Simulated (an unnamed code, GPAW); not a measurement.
# Work function of a 9-layer slab of W(100) at several levels, part 2 of 3

Wanted: work functions and dipole of a 9-layer slab of W(100), with the cost of each level.

GPAW 26.7.0 and the unnamed code; unnamed-code plane waves; slab in vacuum with a dipole correction, relaxation (the session's first sound run).

So far, upper work function (eV): step 2 (relaxation) 4.14.

## 3. The slab's potential

The work function is the vacuum plateau of the electrostatic potential less the Fermi level; a dipole layer lets the two faces have plateaus of their own.

This step: GPAW, PAW setups; slab in vacuum (GPAW 26.7.0).

run.py reads:

```python
import json
import numpy as np
from ase import Atoms
from gpaw import GPAW, PW

slab = Atoms(
    ['W', 'W', 'W', 'W', 'W', 'W', 'W', 'W', 'W'],
    positions=[
        [0.00000, 0.00000, 8.00000],
        [1.58000, 1.58000, 9.58000],
        [0.00000, 0.00000, 11.16000],
        [1.58000, 1.58000, 12.74000],
        [-0.00000, 0.00000, 14.33804],
        [1.58000, 1.58000, 15.94186],
        [0.00000, 0.00000, 17.52567],
        [1.58000, 1.58000, 19.16633],
        [-0.00000, 0.00000, 20.59127]],
    cell=[[3.16, 0.0, 0.0], [0.0, 3.16, 0.0], [0.0, 0.0, 28.64]],
    pbc=[True, True, False])

slab.calc = GPAW(mode=PW(400), xc='PBE', kpts={'size': (10, 10, 1), 'gamma': True},
                 occupations={'name': 'fermi-dirac', 'width': 0.1}, nbands='140%',
                 convergence={'density': 1e-05}, maxiter=200,
                 poissonsolver={'dipolelayer': 'xy'},
                 symmetry={'tolerance': 1e-3}, txt='slab.txt')
result = {}
energy = slab.get_potential_energy()
fermi = slab.calc.get_fermi_level()
v = slab.calc.get_electrostatic_potential().mean((0, 1)) - fermi
n = slab.calc.get_pseudo_density().mean((0, 1))
L = slab.cell[2, 2]
z = np.arange(len(v)) * L / len(v)
low, high = slab.positions[:, 2].min(), slab.positions[:, 2].max()
below, above = np.interp([low - 5.8, high + 5.8], z, v)
slopes = [np.interp(x, z, np.gradient(v, z)) for x in (low - 5.8, high + 5.8)]
eps = np.array([[slab.calc.get_eigenvalues(k, s) for k in range(len(slab.calc.get_ibz_k_points()))]
                for s in range(slab.calc.get_number_of_spins())]) - fermi
top, bottom = eps[eps < 0].max(), eps[eps > 0].min()
dipole = slab.get_dipole_moment()[2]
print(f'energy {energy:.4f} eV, Fermi level {fermi:.4f} eV, dipole {dipole:.5f} e A')
print(f'potential 5.8 A off the faces, from the Fermi level: lower {below:.4f} eV, upper {above:.4f} eV')
print(f'slope of the potential there: lower {slopes[0]:.5f}, upper {slopes[1]:.5f} eV/A')
print(f'nearest levels on the mesh: {top:.4f} and {bottom:.4f} eV')
print('magnetic moment', round(slab.get_magnetic_moment(), 3))
result.update(energy=energy, fermi=fermi, dipole=dipole, below=below, above=above, slopes=slopes, edges=[top, bottom],
              z=z.tolist(), v=v.tolist(), n=n.tolist(), positions=slab.positions.tolist(),
              forces=slab.get_forces(apply_constraint=False).tolist(), moments=slab.get_magnetic_moments().tolist())
json.dump(result, open('result.json', 'w'))
```

Launch:

```console
> OMP_NUM_THREADS=1 OPENBLAS_NUM_THREADS=1 python run.py
```

The log of the run:

```text
energy -98.9361 eV, Fermi level 5.2162 eV, dipole 0.00503 e A
potential 5.8 A off the faces, from the Fermi level: lower 4.2257 eV, upper 4.1392 eV
slope of the potential there: lower -0.00029, upper 0.00031 eV/A
nearest levels on the mesh: -0.0212 and 0.0170 eV
magnetic moment 0.0
```

This step gave:

```yaml
dipole_along_the_normal: 0.005025 e·Å
levels_nearest_the_fermi_level_on_the_mesh: -0.02119, 0.01705 eV from the Fermi level
upper_work_function: 4.139 eV
lower_work_function: 4.226 eV
```

The electrostatic potential energy of an electron (without an applied field's), less the Fermi level, planar mean oscillates, so the rows of the table below give means over windows of 1.59 Å about each position, cut where the curve ends. Its maxima inside the range that stand out by 2 % of the span (Å: eV): 8.8: -8.52, 10.4: -9.09, 12.0: -9.04, 13.6: -8.77, 15.2: -8.64, 16.8: -8.89, 18.4: -8.10, 19.8: -11.5. Its minima: 8.1: -19.9, 9.5: -20.6, 11.1: -20.7, 12.7: -20.6, 14.3: -20.7, 15.9: -20.5, 17.5: -20.5, 19.2: -20.8, 20.6: -20.3.

Electrostatic potential energy of an electron (without an applied field's), less the Fermi level, planar mean against z; means over each step:

z (Å), electrostatic potential energy of an electron (without an applied field's), less the Fermi level, planar mean (eV) and a bar from the least value:
```
     0.80        4.2 ##############################
     2.39        4.2 ##############################
     3.98        4.2 ##############################
     5.57        3.9 ##############################
     7.16       -5.1 ################
     8.75      -14.2 ###
    10.34      -14.7 ##
    11.93      -14.6 ###
    13.52      -14.4 ###
    15.11      -14.3 ###
    16.70      -14.5 ###
    18.29      -13.9 ####
    19.88      -16.4 
    21.47       -4.7 #################
    23.06        3.8 #############################
    24.65        4.1 ##############################
    26.24        4.1 ##############################
    27.83        4.1 ##############################
```

The pseudo valence density, planar mean oscillates, so the rows of the table below give means over windows of 1.49 Å about each position, cut where the curve ends. Its maxima inside the range that stand out by 2 % of the span (Å: e/Å³): 8.1: 1.33, 9.5: 1.36, 11.2: 1.33, 12.7: 1.37, 14.4: 1.33, 15.9: 1.36, 17.6: 1.33, 19.1: 1.35, 20.6: 1.37. Its minima: 8.7: 0.542, 10.4: 0.521, 11.9: 0.529, 13.6: 0.511, 15.1: 0.514, 16.8: 0.519, 18.2: 0.495, 19.9: 0.646.

The pseudo valence density, planar mean by z; means over each step:

```csv
z (Å),"pseudo valence density, planar mean (e/Å³)"
2.23,5.0e-6
3.72,1.4e-4
5.21,0.00387
6.70,0.122
8.19,0.872
9.68,0.905
11.17,0.908
12.66,0.906
14.15,0.896
15.64,0.889
17.13,0.885
18.62,0.845
20.11,0.967
21.60,0.262
23.09,0.00702
24.58,2.7e-4
26.07,9.8e-6
```

Force by atom:

```csv
atom,x (eV/Å),y (eV/Å),z (eV/Å),size
W1,0.00,0.00,1.36,1.36
W2,0.00,0.00,-1.69,1.69
W3,0.00,0.00,0.00,0.00
W4,0.00,0.00,0.35,0.35
W5,0.00,0.00,-0.01,0.01
W6,0.00,0.00,0.00,0.00
W7,0.00,0.00,0.00,0.00
W8,0.00,0.00,-0.01,0.01
W9,0.00,0.00,0.00,0.00
```

The potential is flat to 3.1e-4 eV/Å where it is read, so the vacuum is wide enough. The geometry is the other program's minimum; here the largest force on a free atom is 0.014 eV/Å.

## 4. Self-consistent run: xc = "RPBE"

The same geometry under RPBE, to see how far the functional moves the levels against the vacuum.

run.py, as its differences from that of step 3:

```diff
@@ -20,3 +20,3 @@
 
-slab.calc = GPAW(mode=PW(400), xc='PBE', kpts={'size': (10, 10, 1), 'gamma': True},
+slab.calc = GPAW(mode=PW(400), xc='RPBE', kpts={'size': (10, 10, 1), 'gamma': True},
                  occupations={'name': 'fermi-dirac', 'width': 0.1}, nbands='140%',
```

The log of the run:

```text
energy -94.2800 eV, Fermi level 5.3337 eV, dipole 0.00532 e A
potential 5.8 A off the faces, from the Fermi level: lower 4.0768 eV, upper 3.9849 eV
slope of the potential there: lower -0.00036, upper 0.00037 eV/A
nearest levels on the mesh: -0.0252 and 0.0172 eV
magnetic moment 0.0
```

Numbers from this step:

```
dipole along the normal                    : 0.005320 e·Å
levels nearest the Fermi level on the mesh : -0.02524, 0.01725 eV from the Fermi level
upper work function                        : 3.985 eV
lower work function                        : 4.077 eV
```

The electrostatic potential energy of an electron (without an applied field's), less the Fermi level, planar mean oscillates, so the rows of the table below give means over windows of 1.59 Å about each position, cut where the curve ends. Its maxima inside the range that stand out by 2 % of the span (Å: eV): 8.8: -8.61, 10.4: -9.19, 12.0: -9.14, 13.6: -8.87, 15.2: -8.74, 16.8: -8.99, 18.4: -8.20, 19.8: -11.6. Its minima: 8.1: -19.9, 9.5: -20.6, 11.1: -20.8, 12.7: -20.7, 14.3: -20.7, 15.9: -20.6, 17.5: -20.6, 19.2: -20.8, 20.6: -20.4.

Table of electrostatic potential energy of an electron (without an applied field's), less the Fermi level, planar mean by z; means over each step:

z (Å), electrostatic potential energy of an electron (without an applied field's), less the Fermi level, planar mean (eV) and a bar from the least value:
```
     0.80        4.1 ##############################
     2.39        4.1 ##############################
     3.98        4.1 ##############################
     5.57        3.8 ##############################
     7.16       -5.2 #################
     8.75      -14.3 ###
    10.34      -14.8 ##
    11.93      -14.7 ###
    13.52      -14.5 ###
    15.11      -14.4 ###
    16.70      -14.6 ###
    18.29      -14.0 ####
    19.88      -16.5 
    21.47       -4.8 #################
    23.06        3.7 #############################
    24.65        4.0 ##############################
    26.24        4.0 ##############################
    27.83        4.0 ##############################
```

The pseudo valence density, planar mean oscillates, so the rows of the table below give means over windows of 1.49 Å about each position, cut where the curve ends. Its maxima inside the range that stand out by 2 % of the span (Å: e/Å³): 8.1: 1.33, 9.5: 1.36, 11.2: 1.34, 12.7: 1.37, 14.4: 1.33, 15.9: 1.37, 17.6: 1.33, 19.1: 1.35, 20.6: 1.37. Its minima: 8.7: 0.542, 10.4: 0.520, 11.9: 0.528, 13.6: 0.510, 15.1: 0.513, 16.8: 0.519, 18.2: 0.494, 19.9: 0.645.

Pseudo valence density, planar mean against z; means over each step:

```
z (Å)  pseudo valence density, planar mean (e/Å³)
 2.23                                      6.1e-6
 3.72                                      1.6e-4
 5.21                                     0.00380
 6.70                                       0.122
 8.19                                       0.873
 9.68                                       0.905
11.17                                       0.908
12.66                                       0.906
14.15                                       0.896
15.64                                       0.889
17.13                                       0.885
18.62                                       0.845
20.11                                       0.967
21.60                                       0.262
23.09                                     0.00689
24.58                                      2.8e-4
26.07                                      1.2e-5
```

Force by atom:

| atom | x (eV/Å) | y (eV/Å) | z (eV/Å) | size |
| --- | --- | --- | --- | --- |
| W1 | 0.00 | 0.00 | 1.11 | 1.11 |
| W2 | 0.00 | 0.00 | -1.71 | 1.71 |
| W3 | 0.00 | 0.00 | 0.00 | 0.00 |
| W4 | 0.00 | 0.00 | 0.35 | 0.35 |
| W5 | 0.00 | 0.00 | 0.00 | 0.00 |
| W6 | 0.00 | 0.00 | -0.01 | 0.01 |
| W7 | 0.00 | 0.00 | 0.01 | 0.01 |
| W8 | 0.00 | 0.00 | -0.04 | 0.04 |
| W9 | 0.00 | 0.00 | 0.29 | 0.29 |

The upper face's work function is 3.985 eV, against 4.139 eV in the first plane-wave PBE run at this geometry.

## 5. Self-consistent run: xc = "vdW-DF2"

The same geometry under vdW-DF2, to see how far the functional moves the levels against the vacuum (the van der Waals functionals take revPBE setups).

run.py, as its differences from that of step 4:

```diff
@@ -20,3 +20,3 @@
 
-slab.calc = GPAW(mode=PW(400), xc='RPBE', kpts={'size': (10, 10, 1), 'gamma': True},
+slab.calc = GPAW(mode=PW(400), xc='vdW-DF2', kpts={'size': (10, 10, 1), 'gamma': True},
                  occupations={'name': 'fermi-dirac', 'width': 0.1}, nbands='140%',
```

The log of the run:

```text
energy -1436.2818 eV, Fermi level 5.1897 eV, dipole 0.00383 e A
potential 5.8 A off the faces, from the Fermi level: lower 4.5834 eV, upper 4.5184 eV
slope of the potential there: lower -0.00050, upper 0.00055 eV/A
nearest levels on the mesh: -0.0342 and 0.0055 eV
magnetic moment 0.0
```

Numbers from this step:

```
dipole along the normal                    : 0.003835 e·Å
levels nearest the Fermi level on the mesh : -0.03421, 0.005540 eV from the Fermi level
upper work function                        : 4.518 eV
lower work function                        : 4.583 eV
```

The electrostatic potential energy of an electron (without an applied field's), less the Fermi level, planar mean oscillates, so the rows of the table below give means over windows of 1.59 Å about each position, cut where the curve ends. Its maxima inside the range that stand out by 2 % of the span (Å: eV): 8.8: -8.77, 10.4: -9.37, 12.0: -9.32, 13.6: -9.05, 15.2: -8.92, 16.8: -9.16, 18.4: -8.39, 19.8: -11.7. Its minima: 8.1: -20.1, 9.5: -20.8, 11.1: -21.0, 12.7: -20.9, 14.3: -20.9, 15.9: -20.8, 17.5: -20.8, 19.2: -21.0, 20.6: -20.5.

Table of electrostatic potential energy of an electron (without an applied field's), less the Fermi level, planar mean by z; means over each step:

```
z (Å)  electrostatic potential energy of an electron (without an applied field's), less the Fermi level, planar mean (eV)
 0.80                                                                                                                4.58
 2.39                                                                                                                4.58
 3.98                                                                                                                4.57
 5.57                                                                                                                4.18
 7.16                                                                                                               -5.12
 8.75                                                                                                               -14.5
10.34                                                                                                               -15.0
11.93                                                                                                               -14.9
13.52                                                                                                               -14.7
15.11                                                                                                               -14.6
16.70                                                                                                               -14.8
18.29                                                                                                               -14.2
19.88                                                                                                               -16.7
21.47                                                                                                               -4.72
23.06                                                                                                                4.14
24.65                                                                                                                4.50
26.24                                                                                                                4.52
27.83                                                                                                                4.52
```

The upper face's work function is 4.518 eV, against 4.139 eV in the first plane-wave PBE run at this geometry.

## 6. Self-consistent run: xc = "LDA"

The same geometry under LDA, to see how far the functional moves the levels against the vacuum.

run.py, as its differences from that of step 5:

```diff
@@ -20,3 +20,3 @@
 
-slab.calc = GPAW(mode=PW(400), xc='vdW-DF2', kpts={'size': (10, 10, 1), 'gamma': True},
+slab.calc = GPAW(mode=PW(400), xc='LDA', kpts={'size': (10, 10, 1), 'gamma': True},
                  occupations={'name': 'fermi-dirac', 'width': 0.1}, nbands='140%',
```

The log of the run:

```text
energy -109.2442 eV, Fermi level 4.8933 eV, dipole 0.00454 e A
potential 5.8 A off the faces, from the Fermi level: lower 4.5107 eV, upper 4.4329 eV
slope of the potential there: lower -0.00024, upper 0.00025 eV/A
nearest levels on the mesh: -0.0006 and 0.0141 eV
magnetic moment 0.0
```

Numbers from this step:

* dipole along the normal: 0.004540 e·Å
* levels nearest the Fermi level on the mesh: -6.13e-4, 0.01411 eV from the Fermi level
* upper work function: 4.433 eV
* lower work function: 4.511 eV

The upper face's work function is 4.433 eV, against 4.139 eV in the first plane-wave PBE run at this geometry.

## 7. Self-consistent run: xc = "revPBE"

The same geometry under revPBE, to see how far the functional moves the levels against the vacuum.

run.py, as its differences from that of step 6:

```diff
@@ -20,3 +20,3 @@
 
-slab.calc = GPAW(mode=PW(400), xc='LDA', kpts={'size': (10, 10, 1), 'gamma': True},
+slab.calc = GPAW(mode=PW(400), xc='revPBE', kpts={'size': (10, 10, 1), 'gamma': True},
                  occupations={'name': 'fermi-dirac', 'width': 0.1}, nbands='140%',
```

The log of the run:

```text
energy -95.1611 eV, Fermi level 5.3098 eV, dipole 0.00526 e A
potential 5.8 A off the faces, from the Fermi level: lower 4.0961 eV, upper 4.0052 eV
slope of the potential there: lower -0.00032, upper 0.00034 eV/A
nearest levels on the mesh: -0.0241 and 0.0167 eV
magnetic moment 0.0
```

This step gave:

```yaml
dipole_along_the_normal: 0.005264 e·Å
levels_nearest_the_fermi_level_on_the_mesh: -0.02410, 0.01673 eV from the Fermi level
upper_work_function: 4.005 eV
lower_work_function: 4.096 eV
```

The upper face's work function is 4.005 eV, against 4.139 eV in the first plane-wave PBE run at this geometry.

## 8. OptPBE vdW: xc = "optPBE-vdW"

The same geometry under optPBE-vdW, to see how far the functional moves the levels against the vacuum (the van der Waals functionals take revPBE setups).

run.py, as its differences from that of step 7:

```diff
@@ -20,3 +20,3 @@
 
-slab.calc = GPAW(mode=PW(400), xc='revPBE', kpts={'size': (10, 10, 1), 'gamma': True},
+slab.calc = GPAW(mode=PW(400), xc='optPBE-vdW', kpts={'size': (10, 10, 1), 'gamma': True},
                  occupations={'name': 'fermi-dirac', 'width': 0.1}, nbands='140%',
```

The log of the run:

```text
energy -248.9128 eV, Fermi level 5.1247 eV, dipole 0.00428 e A
potential 5.8 A off the faces, from the Fermi level: lower 4.4274 eV, upper 4.3544 eV
slope of the potential there: lower -0.00045, upper 0.00049 eV/A
nearest levels on the mesh: -0.0053 and 0.0026 eV
magnetic moment 0.0
```

Numbers from this step:

```
dipole along the normal                    : 0.004275 e·Å
levels nearest the Fermi level on the mesh : -0.005255, 0.002616 eV from the Fermi level
upper work function                        : 4.354 eV
lower work function                        : 4.427 eV
```

The upper face's work function is 4.354 eV, against 4.139 eV in the first plane-wave PBE run at this geometry.

## 9. Real-space grid: mode = "fd"

A real-space grid is a second complete basis, so it checks the plane-wave result.

run.py, as its differences from that of step 8:

```diff
@@ -3,3 +3,3 @@
 from ase import Atoms
-from gpaw import GPAW, PW
+from gpaw import GPAW
 
@@ -20,3 +20,3 @@
 
-slab.calc = GPAW(mode=PW(400), xc='optPBE-vdW', kpts={'size': (10, 10, 1), 'gamma': True},
+slab.calc = GPAW(mode='fd', h=0.18, xc='PBE', kpts={'size': (10, 10, 1), 'gamma': True},
                  occupations={'name': 'fermi-dirac', 'width': 0.1}, nbands='140%',
```

The log of the run:

```text
energy -99.1439 eV, Fermi level -4.1819 eV, dipole 0.00469 e A
potential 5.8 A off the faces, from the Fermi level: lower 4.2243 eV, upper 4.1393 eV
slope of the potential there: lower -0.00022, upper 0.00023 eV/A
nearest levels on the mesh: -0.0212 and 0.0163 eV
magnetic moment 0.0
```

This step gave:

* dipole along the normal: 0.004695 e·Å
* levels nearest the Fermi level on the mesh: -0.02120, 0.01632 eV from the Fermi level
* upper work function: 4.139 eV
* lower work function: 4.224 eV

The electrostatic potential energy of an electron (without an applied field's), less the Fermi level, planar mean oscillates, so the rows of the table below give means over windows of 1.61 Å about each position, cut where the curve ends. Its maxima inside the range that stand out by 2 % of the span (Å: eV): 8.8: -8.52, 10.4: -9.07, 12.0: -9.06, 13.5: -8.73, 15.1: -8.62, 16.7: -8.86, 18.3: -8.10, 19.9: -11.4. Its minima: 8.1: -19.9, 9.6: -20.6, 11.2: -20.7, 12.7: -20.6, 14.3: -20.7, 15.9: -20.6, 17.5: -20.6, 19.2: -20.8, 20.6: -20.3.

Table of electrostatic potential energy of an electron (without an applied field's), less the Fermi level, planar mean by z; means over each step:

| z (Å) | electrostatic potential energy of an electron (without an applied field's), less the Fermi level, planar mean (eV) |
| --- | --- |
| 0.81 | 4.22 |
| 2.42 | 4.22 |
| 4.02 | 4.21 |
| 5.63 | 3.84 |
| 7.24 | -6.35 |
| 8.85 | -14.3 |
| 10.46 | -14.8 |
| 12.07 | -14.7 |
| 13.68 | -14.5 |
| 15.29 | -14.4 |
| 16.90 | -14.6 |
| 18.51 | -14.0 |
| 20.12 | -15.9 |
| 21.73 | -1.24 |
| 23.34 | 3.98 |
| 24.95 | 4.13 |
| 26.56 | 4.14 |
| 28.17 | 4.14 |

The upper face's work function is 4.139 eV, against 4.139 eV in the first plane-wave PBE run at this geometry.

[end of part 2 of 3]

[Logs are printed without paths, hosts, clocks, repeated set-up lines and the standing remarks that a program may print on its own settings, such as how far it seeks lower states.]

[Hosts, paths, dates, database ids (printed as entryN), source tags and the programs' standing remarks are cut or masked in the printed files.]
